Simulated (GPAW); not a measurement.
## InAg (Pm-3m): the Ag L₃ absorption edge

What does one-electron theory with a core hole give for the Ag L₃ edge of InAg (Pm-3m)?

Main program and level: GPAW 26.7.0; X-ray absorption from dipole matrix elements to empty bands, plane-wave PAW LDA.

Report form: the programs' logs are mostly left out.

**1. Set-up**

Symmetry: Pm-3m, No. 221, cubic system. Conventional cell: a = 3.465 Å, b = 3.465 Å, c = 3.465 Å, α = 90.00°, β = 90.00°, γ = 90.00°. Nearest to In lie 8 Ag at 3.00 Å. Ag has 8 In at 3.00 Å nearest. Farther neighbours are not listed.

Coordinates:

```cif
data_structure
_symmetry_space_group_name_H-M 'P 1'
_symmetry_Int_Tables_number 1
_cell_length_a 3.4648
_cell_length_b 3.4648
_cell_length_c 3.4648
_cell_angle_alpha 90.000
_cell_angle_beta 90.000
_cell_angle_gamma 90.000
_cell_volume 41.59
loop_
_atom_site_label
_atom_site_type_symbol
_atom_site_fract_x
_atom_site_fract_y
_atom_site_fract_z
_atom_site_occupancy
In1 In 0.50000 0.50000 0.50000 1
Ag2 Ag 0.00000 0.00000 0.00000 1
```

**2. Ground state of the crystal**

A plain self-consistent run shows whether there is a gap, which decides the set-up of the core-hole run.

scf.py reads:

```python
import numpy as np
from ase import Atoms
from ase.parallel import parprint, paropen
from gpaw import GPAW, PW, FermiDirac, Mixer, MixerDif, setup_paths
from gpaw.test import gen
setup_paths.insert(0, '.')
gen('Ag', name='nch2p', xcname='LDA', corehole=(2, 1, 0), write_xml=True)
from gpaw.mpi import world
world.barrier()

atoms = Atoms('InAg',
    cell=[[3.46478866, 0, 0],
     [0, 3.46478866, 0],
     [0, 0, 3.46478866]],
    scaled_positions=[[0.5, 0.5, 0.5],
     [0, 0, 0]],
    pbc=True)
atoms.calc = calc = GPAW(legacy_gpaw=True, mode=PW(430), xc='LDA', setups={1: 'nch2p'},
    kpts={'size': (7, 7, 7), 'gamma': True}, occupations=FermiDirac(0.05),
    charge=0, mixer=Mixer(0.1, 5, 50), maxiter=150,
    convergence={'density': 0.0001}, txt='scf.txt')
energy = atoms.get_potential_energy() + calc.get_reference_energy()
ef = calc.get_fermi_level()
out = dict(energy=energy, fermi=ef, forces=atoms.get_forces().tolist())
parprint(f'all-electron energy {energy:.4f} eV, Fermi level {ef:.4f} eV')
ev = np.array([[calc.get_eigenvalues(k, s) for k in range(len(calc.get_ibz_k_points()))] for s in range(calc.get_number_of_spins())])
out['homo'], out['lumo'], out['counts'] = ev[ev < ef].max(), ev[ev > ef].min(), sorted(set((ev < ef).sum((0, 2)).tolist()))
out['filled'] = (ev[:, 0] < ef).sum(1).tolist()
import json
with paropen('out.json', 'w') as f:
    json.dump(out, f)
```

Started as:

```console
$ OMP_NUM_THREADS=1 mpirun -n 4 gpaw python scf.py
```

Wall time 9.5 s (4 MPI ranks of Arm Neoverse N1, shared host); peak memory 0.17 GiB.

The mesh shows no gap, so the system is treated as a metal and the core electron is put at the Fermi level (neutral cell).

**3. Spectrum without a core hole, Ag atom 2**

This cheap baseline ignores the attraction of the hole: it shows the absorber's empty states as they are in the ground state. The data set with a hole of occupation 0 only carries the core orbital.

The absorber has 8 In at 3.00 Å and 6 Ag at 3.46 Å (cube and octahedron, as in bcc, site symmetry m-3m).

xas.py reads:

```python
import numpy as np
from ase import Atoms
from ase.parallel import parprint, paropen
from gpaw import GPAW, PW, FermiDirac, Mixer, MixerDif, setup_paths
from gpaw.test import gen
setup_paths.insert(0, '.')
gen('Ag', name='nch2p', xcname='LDA', corehole=(2, 1, 0), write_xml=True)
from gpaw.mpi import world
world.barrier()

atoms = Atoms('InAg',
    cell=[[3.46478866, 0, 0],
     [0, 3.46478866, 0],
     [0, 0, 3.46478866]],
    scaled_positions=[[0.5, 0.5, 0.5],
     [0, 0, 0]],
    pbc=True)
atoms.calc = calc = GPAW(legacy_gpaw=True, mode=PW(430), xc='LDA', setups={1: 'nch2p'},
    kpts={'size': (10, 10, 10), 'gamma': True}, occupations=FermiDirac(0.1),
    charge=0, mixer=Mixer(0.1, 5, 50), maxiter=150,
    convergence={'density': 0.0001}, txt='scf.txt')
energy = atoms.get_potential_energy() + calc.get_reference_energy()
ef = calc.get_fermi_level()
out = dict(energy=energy, fermi=ef, forces=atoms.get_forces().tolist())
parprint(f'all-electron energy {energy:.4f} eV, Fermi level {ef:.4f} eV')
ev = np.array([[calc.get_eigenvalues(k, s) for k in range(len(calc.get_ibz_k_points()))] for s in range(calc.get_number_of_spins())])
out['homo'], out['lumo'], out['counts'] = ev[ev < ef].max(), ev[ev > ef].min(), sorted(set((ev < ef).sum((0, 2)).tolist()))
out['filled'] = (ev[:, 0] < ef).sum(1).tolist()

from ase.units import Ha
from gpaw.xas import dipole_matrix_elements
nb = int(calc.get_number_of_electrons() / 2) + 28
top = nb
nscf = calc.fixed_density(kpts={'size': (7, 7, 7), 'gamma': True},
    convergence={'eigenstates': 1.0}, txt='nscf.txt')
nscf.diagonalize_full_hamiltonian(nbands=nb)
cell = atoms.cell.array
ops = [cell.T @ U.T @ np.linalg.inv(cell.T) for U in nscf.wfs.kd.symmetry.op_scc]
E = np.arange(-25, 34, 0.1)
fwhm = np.interp(E, [4, 25], [2.4, 3.5])
Y, X, zero, highest = 0, 0, 1e9, 1e9
for spin in range(nscf.get_number_of_spins()):
    wfs = nscf.wfs
    A = dipole_matrix_elements(wfs.setups[1])
    eps = np.zeros((wfs.kd.nibzkpts, nb))
    d = np.zeros((3, A.shape[1], wfs.kd.nibzkpts, nb), complex)
    for kpt in wfs.kpt_u:
        if kpt.s == spin and 1 in kpt.P_ani:
            eps[kpt.k] = kpt.eps_n * Ha
            d[:, :, kpt.k] = (kpt.weight * wfs.nspins / 2) ** 0.5 * np.inner(A, kpt.P_ani[1])
    world.sum(eps)
    world.sum(d)
    T = np.einsum('amkn,bmkn->abkn', d, d.conj()).real
    T = sum(np.einsum('ai,ijkn,bj->abkn', R, T, R) for R in ops) / len(ops)
    empty = eps > ef
    zero, highest = min(zero, eps[empty].min()), min(highest, eps[:, top - 1].min())
    lines = [(eps, T, empty)] if spin == 0 else lines + [(eps, T, empty)]
for eps, T, empty in lines:
    f = np.einsum('aakn->akn', T).reshape(3, -1)
    x = eps.ravel() - zero
    w = np.interp(x, E, fwhm) / 2.35482
    g = np.exp(-0.5 * ((E[:, None] - x) / w) ** 2) / (w * (2 * np.pi) ** 0.5)
    Y = Y + (f * empty.ravel()) @ g.T
    X = X + (f * ~empty.ravel()) @ g.T
out.update(E=E.round(2).tolist(), xas=Y.tolist(), xes=X.tolist(), zero=zero, valid=highest - zero, nk=len(eps), nb=nb)
for i in range(0, len(E), 10):
    parprint(f'{E[i]:7.2f}', *(f'{v:10.3e}' for v in Y[:, i]))
import json
with paropen('out.json', 'w') as f:
    json.dump(out, f)
```

Started as:

```console
$ OMP_NUM_THREADS=1 mpirun -n 4 gpaw python xas.py
```

It took 28 s on 4 MPI ranks; peak memory 0.26 GiB.

The Ag L₃ spectrum, Ag atom 2, no core hole (energy from the lowest empty level; intensity scaled to a mean of 1 over the first 20 eV):

```csv
E (eV),intensity
-2.0,0.02
-1.4,0.08
-0.8,0.20
-0.2,0.41
0.4,0.67
1.0,0.89
1.6,1.00
2.2,1.03
2.8,1.06
3.4,1.08
4.0,1.05
4.6,0.97
5.2,0.89
5.8,0.85
6.4,0.83
7.0,0.83
7.6,0.83
8.2,0.83
8.8,0.82
9.4,0.83
10.0,0.83
10.6,0.82
11.2,0.77
11.8,0.71
12.4,0.70
13.0,0.77
13.6,0.94
14.2,1.14
14.8,1.31
15.4,1.42
16.0,1.44
16.6,1.42
17.2,1.36
17.8,1.29
18.4,1.24
19.0,1.20
19.6,1.18
20.2,1.17
20.8,1.16
21.4,1.15
22.0,1.14
22.6,1.12
23.2,1.08
23.8,1.04
24.4,1.00
25.0,0.97
25.6,0.95
26.2,0.94
26.8,0.95
27.4,0.97
28.0,1.00
28.6,1.05
29.2,1.11
29.8,1.17
30.4,1.23
31.0,1.26
31.6,1.25
```

Main maxima below 30 eV (height): 3.4 eV (1.08) and 16.0 eV (1.44). At an L edge the dipole rule selects empty d and s states; the absorber's d shell is nominally full, so the onset shows only d character mixed into the empty bands.

The same matrix elements for filled bands give the Ag L₃ emission of Ag atom 2 (ground-state approximation; energy from the lowest empty level, largest value 1):

```csv
E (eV),emission
-24.00,0.00
-23.25,0.00
-22.50,0.00
-21.75,0.00
-21.00,0.00
-20.25,0.00
-19.50,0.00
-18.75,0.00
-18.00,0.00
-17.25,0.00
-16.50,0.00
-15.75,0.00
-15.00,0.00
-14.25,0.00
-13.50,0.00
-12.75,0.00
-12.00,0.00
-11.25,0.00
-10.50,0.00
-9.75,0.00
-9.00,0.01
-8.25,0.03
-7.50,0.11
-6.75,0.33
-6.00,0.69
-5.25,0.98
-4.50,0.89
-3.75,0.54
-3.00,0.24
-2.25,0.11
-1.50,0.06
-0.75,0.04
0.00,0.03
0.75,0.01
1.50,0.00
2.25,0.00
3.00,0.00
```

Emission maxima: -5.0 eV (1.00).

**4. Reference energy of the supercell**

The photon energy needs a difference of total energies, so the cell and mesh of the coming hole run are first run without a hole.

Edit scf.py of step 2 so:

```diff
@@ -10,11 +10,25 @@
 
-atoms = Atoms('InAg',
-    cell=[[3.46478866, 0, 0],
-     [0, 3.46478866, 0],
-     [0, 0, 3.46478866]],
-    scaled_positions=[[0.5, 0.5, 0.5],
-     [0, 0, 0]],
+atoms = Atoms('In8Ag8',
+    cell=[[6.92957732, 0, 0],
+     [0, 6.92957732, 0],
+     [0, 0, 6.92957732]],
+    scaled_positions=[[0.25, 0.25, 0.25],
+     [0.25, 0.25, 0.75],
+     [0.25, 0.75, 0.25],
+     [0.75, 0.25, 0.25],
+     [0.25, 0.75, 0.75],
+     [0.75, 0.25, 0.75],
+     [0.75, 0.75, 0.25],
+     [0.75, 0.75, 0.75],
+     [0, 0, 0],
+     [0, 0, 0.5],
+     [0, 0.5, 0],
+     [0.5, 0, 0],
+     [0, 0.5, 0.5],
+     [0.5, 0, 0.5],
+     [0.5, 0.5, 0],
+     [0.5, 0.5, 0.5]],
     pbc=True)
-atoms.calc = calc = GPAW(legacy_gpaw=True, mode=PW(430), xc='LDA', setups={1: 'nch2p'},
-    kpts={'size': (7, 7, 7), 'gamma': True}, occupations=FermiDirac(0.05),
+atoms.calc = calc = GPAW(legacy_gpaw=True, mode=PW(430), xc='LDA', setups={8: 'nch2p'},
+    kpts={'size': (4, 4, 4), 'gamma': True}, occupations=FermiDirac(0.1),
     charge=0, mixer=Mixer(0.1, 5, 50), maxiter=150,
```

Started as:

```console
$ OMP_NUM_THREADS=1 mpirun -n 4 gpaw python scf.py
```

Run time: 2.7 min. Hardware: 4 MPI ranks; peak memory 0.32 GiB; 11 min of CPU time.

Reference energy: -2434447.769 eV with the cores included.

**5. Spectrum with XCH, Ag atom 2**

The holes are 6.9 Å apart. In GPAW the data set carries the hole's charge, so charge=0 means a charged cell and charge=-1 a neutral one. The excited electron is kept in the cell, where it fills the lowest empty states and screens the hole. After the field has converged, empty bands are computed with the density fixed and the dipole matrix elements are summed.

Edit xas.py of step 3 so:

```diff
@@ -6,3 +6,3 @@
 setup_paths.insert(0, '.')
-gen('Ag', name='nch2p', xcname='LDA', corehole=(2, 1, 0), write_xml=True)
+gen('Ag', name='fch2p', xcname='LDA', corehole=(2, 1, 1), write_xml=True)
 from gpaw.mpi import world
@@ -10,12 +10,26 @@
 
-atoms = Atoms('InAg',
-    cell=[[3.46478866, 0, 0],
-     [0, 3.46478866, 0],
-     [0, 0, 3.46478866]],
-    scaled_positions=[[0.5, 0.5, 0.5],
-     [0, 0, 0]],
+atoms = Atoms('In8Ag8',
+    cell=[[6.92957732, 0, 0],
+     [0, 6.92957732, 0],
+     [0, 0, 6.92957732]],
+    scaled_positions=[[0.25, 0.25, 0.25],
+     [0.25, 0.25, 0.75],
+     [0.25, 0.75, 0.25],
+     [0.75, 0.25, 0.25],
+     [0.25, 0.75, 0.75],
+     [0.75, 0.25, 0.75],
+     [0.75, 0.75, 0.25],
+     [0.75, 0.75, 0.75],
+     [0, 0, 0],
+     [0, 0, 0.5],
+     [0, 0.5, 0],
+     [0.5, 0, 0],
+     [0, 0.5, 0.5],
+     [0.5, 0, 0.5],
+     [0.5, 0.5, 0],
+     [0.5, 0.5, 0.5]],
     pbc=True)
-atoms.calc = calc = GPAW(legacy_gpaw=True, mode=PW(430), xc='LDA', setups={1: 'nch2p'},
-    kpts={'size': (10, 10, 10), 'gamma': True}, occupations=FermiDirac(0.1),
-    charge=0, mixer=Mixer(0.1, 5, 50), maxiter=150,
+atoms.calc = calc = GPAW(legacy_gpaw=True, mode=PW(430), xc='LDA', setups={8: 'fch2p'},
+    kpts={'size': (4, 4, 4), 'gamma': True}, occupations=FermiDirac(0.1),
+    charge=-1, mixer=Mixer(0.1, 5, 50), maxiter=150,
     convergence={'density': 0.0001}, txt='scf.txt')
@@ -31,10 +45,9 @@
 from gpaw.xas import dipole_matrix_elements
-nb = int(calc.get_number_of_electrons() / 2) + 28
-top = nb
-nscf = calc.fixed_density(kpts={'size': (7, 7, 7), 'gamma': True},
-    convergence={'eigenstates': 1.0}, txt='nscf.txt')
-nscf.diagonalize_full_hamiltonian(nbands=nb)
+nb = int(calc.get_number_of_electrons() / 2) + 200
+top, nb = nb, nb + 8 + nb // 12
+nscf = calc.fixed_density(kpts={'size': (4, 4, 4), 'gamma': True}, nbands=nb,
+    convergence={'bands': top, 'eigenstates': 1e-5}, maxiter=60, txt='nscf.txt')
 cell = atoms.cell.array
 ops = [cell.T @ U.T @ np.linalg.inv(cell.T) for U in nscf.wfs.kd.symmetry.op_scc]
-E = np.arange(-25, 34, 0.1)
+E = np.arange(-6, 34, 0.1)
 fwhm = np.interp(E, [4, 25], [2.4, 3.5])
@@ -43,3 +56,3 @@
     wfs = nscf.wfs
-    A = dipole_matrix_elements(wfs.setups[1])
+    A = dipole_matrix_elements(wfs.setups[8])
     eps = np.zeros((wfs.kd.nibzkpts, nb))
@@ -47,5 +60,5 @@
     for kpt in wfs.kpt_u:
-        if kpt.s == spin and 1 in kpt.P_ani:
+        if kpt.s == spin and 8 in kpt.P_ani:
             eps[kpt.k] = kpt.eps_n * Ha
-            d[:, :, kpt.k] = (kpt.weight * wfs.nspins / 2) ** 0.5 * np.inner(A, kpt.P_ani[1])
+            d[:, :, kpt.k] = (kpt.weight * wfs.nspins / 2) ** 0.5 * np.inner(A, kpt.P_ani[8])
     world.sum(eps)
```

Started as:

```console
$ OMP_NUM_THREADS=1 mpirun -n 4 gpaw python xas.py
```

The job ended after 11 min (4 MPI ranks; peak memory 0.53 GiB).

The Ag L₃ spectrum, Ag atom 2, excited-electron core hole (neutral cell) (energy from the lowest empty level; intensity scaled to a mean of 1 over the first 20 eV):

```csv
E (eV),intensity
-2.00,0.02
-1.25,0.10
-0.50,0.24
0.25,0.43
1.00,0.60
1.75,0.71
2.50,0.79
3.25,0.82
4.00,0.82
4.75,0.78
5.50,0.74
6.25,0.73
7.00,0.77
7.75,0.82
8.50,0.85
9.25,0.89
10.00,0.89
10.75,0.83
11.50,0.77
12.25,0.81
13.00,0.98
13.75,1.22
14.50,1.45
15.25,1.60
16.00,1.64
16.75,1.58
17.50,1.47
18.25,1.35
19.00,1.28
19.75,1.26
20.50,1.27
21.25,1.27
22.00,1.24
22.75,1.19
23.50,1.14
24.25,1.09
25.00,1.05
25.75,1.05
26.50,1.07
27.25,1.12
28.00,1.18
28.75,1.25
29.50,1.33
30.25,1.39
31.00,1.41
31.75,1.35
```

Main maxima below 30 eV (height): 3.6 eV (0.83), 9.8 eV (0.89) and 15.8 eV (1.64). 

**6. Supercell without a hole, the energy reference**

The cell and mesh change for the next run, so it gets a reference energy of its own.

Edit scf.py of step 4 so:

```diff
@@ -10,25 +10,17 @@
 
-atoms = Atoms('In8Ag8',
-    cell=[[6.92957732, 0, 0],
-     [0, 6.92957732, 0],
-     [0, 0, 6.92957732]],
-    scaled_positions=[[0.25, 0.25, 0.25],
-     [0.25, 0.25, 0.75],
-     [0.25, 0.75, 0.25],
-     [0.75, 0.25, 0.25],
-     [0.25, 0.75, 0.75],
-     [0.75, 0.25, 0.75],
-     [0.75, 0.75, 0.25],
-     [0.75, 0.75, 0.75],
-     [0, 0, 0],
+atoms = Atoms('In4Ag4',
+    cell=[[3.46478866, 3.46478866, 3.46478866],
+     [-3.46478866, 3.46478866, -3.46478866],
+     [-3.46478866, -3.46478866, 3.46478866]],
+    scaled_positions=[[0.5, 0, 0],
+     [0.5, 0.5, 0.5],
      [0, 0, 0.5],
      [0, 0.5, 0],
-     [0.5, 0, 0],
+     [0, 0, 0],
      [0, 0.5, 0.5],
      [0.5, 0, 0.5],
-     [0.5, 0.5, 0],
-     [0.5, 0.5, 0.5]],
+     [0.5, 0.5, 0]],
     pbc=True)
-atoms.calc = calc = GPAW(legacy_gpaw=True, mode=PW(430), xc='LDA', setups={8: 'nch2p'},
-    kpts={'size': (4, 4, 4), 'gamma': True}, occupations=FermiDirac(0.1),
+atoms.calc = calc = GPAW(legacy_gpaw=True, mode=PW(430), xc='LDA', setups={4: 'nch2p'},
+    kpts={'size': (5, 5, 5), 'gamma': True}, occupations=FermiDirac(0.1),
     charge=0, mixer=Mixer(0.1, 5, 50), maxiter=150,
```

Started as:

```console
$ OMP_NUM_THREADS=1 mpirun -n 4 gpaw python scf.py
```

Run time: 47 s. Hardware: 4 MPI ranks; peak memory 0.22 GiB.

Reference energy: -1217223.983 eV with the cores included.

**7. Spectrum with XCH, Ag atom 2**

A smaller cell brings the holes closer; here they are 6.0 Å apart.

Changed against the first core-hole run: supercell atoms from 16 to 8; the field's mesh follows (4×4×4 to 5×5×5).

Edit xas.py of step 5 so:

```diff
@@ -10,25 +10,17 @@
 
-atoms = Atoms('In8Ag8',
-    cell=[[6.92957732, 0, 0],
-     [0, 6.92957732, 0],
-     [0, 0, 6.92957732]],
-    scaled_positions=[[0.25, 0.25, 0.25],
-     [0.25, 0.25, 0.75],
-     [0.25, 0.75, 0.25],
-     [0.75, 0.25, 0.25],
-     [0.25, 0.75, 0.75],
-     [0.75, 0.25, 0.75],
-     [0.75, 0.75, 0.25],
-     [0.75, 0.75, 0.75],
-     [0, 0, 0],
+atoms = Atoms('In4Ag4',
+    cell=[[3.46478866, 3.46478866, 3.46478866],
+     [-3.46478866, 3.46478866, -3.46478866],
+     [-3.46478866, -3.46478866, 3.46478866]],
+    scaled_positions=[[0.5, 0, 0],
+     [0.5, 0.5, 0.5],
      [0, 0, 0.5],
      [0, 0.5, 0],
-     [0.5, 0, 0],
+     [0, 0, 0],
      [0, 0.5, 0.5],
      [0.5, 0, 0.5],
-     [0.5, 0.5, 0],
-     [0.5, 0.5, 0.5]],
+     [0.5, 0.5, 0]],
     pbc=True)
-atoms.calc = calc = GPAW(legacy_gpaw=True, mode=PW(430), xc='LDA', setups={8: 'fch2p'},
-    kpts={'size': (4, 4, 4), 'gamma': True}, occupations=FermiDirac(0.1),
+atoms.calc = calc = GPAW(legacy_gpaw=True, mode=PW(430), xc='LDA', setups={4: 'fch2p'},
+    kpts={'size': (5, 5, 5), 'gamma': True}, occupations=FermiDirac(0.1),
     charge=-1, mixer=Mixer(0.1, 5, 50), maxiter=150,
@@ -45,5 +37,5 @@
 from gpaw.xas import dipole_matrix_elements
-nb = int(calc.get_number_of_electrons() / 2) + 200
+nb = int(calc.get_number_of_electrons() / 2) + 102
 top, nb = nb, nb + 8 + nb // 12
-nscf = calc.fixed_density(kpts={'size': (4, 4, 4), 'gamma': True}, nbands=nb,
+nscf = calc.fixed_density(kpts={'size': (5, 5, 5), 'gamma': True}, nbands=nb,
     convergence={'bands': top, 'eigenstates': 1e-5}, maxiter=60, txt='nscf.txt')
@@ -56,3 +48,3 @@
     wfs = nscf.wfs
-    A = dipole_matrix_elements(wfs.setups[8])
+    A = dipole_matrix_elements(wfs.setups[4])
     eps = np.zeros((wfs.kd.nibzkpts, nb))
@@ -60,5 +52,5 @@
     for kpt in wfs.kpt_u:
-        if kpt.s == spin and 8 in kpt.P_ani:
+        if kpt.s == spin and 4 in kpt.P_ani:
             eps[kpt.k] = kpt.eps_n * Ha
-            d[:, :, kpt.k] = (kpt.weight * wfs.nspins / 2) ** 0.5 * np.inner(A, kpt.P_ani[8])
+            d[:, :, kpt.k] = (kpt.weight * wfs.nspins / 2) ** 0.5 * np.inner(A, kpt.P_ani[4])
     world.sum(eps)
```

Started as:

```console
$ OMP_NUM_THREADS=1 mpirun -n 4 gpaw python xas.py
```

Wall time 2 min (4 MPI ranks); peak memory 0.28 GiB.

```csv
E (eV),first run,this run
-2.0,0.02,0.02
-1.0,0.14,0.11
0.0,0.37,0.35
1.0,0.60,0.62
2.0,0.74,0.77
3.0,0.82,0.84
4.0,0.82,0.81
5.0,0.77,0.73
6.0,0.73,0.72
7.0,0.77,0.78
8.0,0.83,0.83
9.0,0.87,0.87
10.0,0.89,0.84
11.0,0.80,0.78
12.0,0.78,0.83
13.0,0.98,1.03
14.0,1.30,1.37
15.0,1.57,1.58
16.0,1.64,1.58
17.0,1.55,1.49
18.0,1.39,1.38
19.0,1.28,1.28
20.0,1.26,1.24
21.0,1.27,1.26
22.0,1.24,1.24
23.0,1.17,1.17
24.0,1.10,1.09
25.0,1.05,1.05
26.0,1.05,1.05
27.0,1.10,1.09
28.0,1.18,1.17
29.0,1.28,1.29
30.0,1.37,1.40
31.0,1.41,1.41
```

The scaled spectrum changes by 3 % r.m.s. The highest intensity below 24 eV goes from 15.8 eV (1.64) to 15.4 eV (1.60).

The photon energy of the zero moves by +0.05 eV.

**8. Reference energy of the supercell**

Edit scf.py of step 6 so:

```diff
@@ -10,17 +10,25 @@
 
-atoms = Atoms('In4Ag4',
-    cell=[[3.46478866, 3.46478866, 3.46478866],
-     [-3.46478866, 3.46478866, -3.46478866],
-     [-3.46478866, -3.46478866, 3.46478866]],
-    scaled_positions=[[0.5, 0, 0],
-     [0.5, 0.5, 0.5],
+atoms = Atoms('In8Ag8',
+    cell=[[6.92957732, 0, 0],
+     [0, 6.92957732, 0],
+     [0, 0, 6.92957732]],
+    scaled_positions=[[0.25, 0.25, 0.25],
+     [0.25, 0.25, 0.75],
+     [0.25, 0.75, 0.25],
+     [0.75, 0.25, 0.25],
+     [0.25, 0.75, 0.75],
+     [0.75, 0.25, 0.75],
+     [0.75, 0.75, 0.25],
+     [0.75, 0.75, 0.75],
+     [0, 0, 0],
      [0, 0, 0.5],
      [0, 0.5, 0],
-     [0, 0, 0],
+     [0.5, 0, 0],
      [0, 0.5, 0.5],
      [0.5, 0, 0.5],
-     [0.5, 0.5, 0]],
+     [0.5, 0.5, 0],
+     [0.5, 0.5, 0.5]],
     pbc=True)
-atoms.calc = calc = GPAW(legacy_gpaw=True, mode=PW(430), xc='LDA', setups={4: 'nch2p'},
-    kpts={'size': (5, 5, 5), 'gamma': True}, occupations=FermiDirac(0.1),
+atoms.calc = calc = GPAW(legacy_gpaw=True, mode=PW(430), xc='LDA', setups={8: 'nch2p'},
+    kpts={'size': (1, 1, 1), 'gamma': True}, occupations=FermiDirac(0.1),
     charge=0, mixer=Mixer(0.1, 5, 50), maxiter=150,
```

Started as:

```console
$ OMP_NUM_THREADS=1 mpirun -n 4 gpaw python scf.py
```

It took 19 s on 4 MPI ranks; peak memory 0.23 GiB; 77 s of CPU time.

The run finished; it serves as a test, and its numbers are not taken as the result.

(Part 1 of 2 ends here.)

[Logs are printed without paths, hosts, clocks, repeated set-up lines and the standing remarks that a program may print on its own settings, such as how far it seeks lower states.]

[Hosts, paths, dates, database ids (printed as entryN), source tags and the programs' standing remarks are cut or masked in the printed files.]

[Lists of maxima count a maximum above −3 eV only where it reaches 4 % of the highest in the window and stands out from its surroundings by 2 % of it (1.5 % where it reaches 55 %); shoulders and weaker maxima are passed over, and of the rest the first, up to two pre-edge ones and the few strongest are named.]
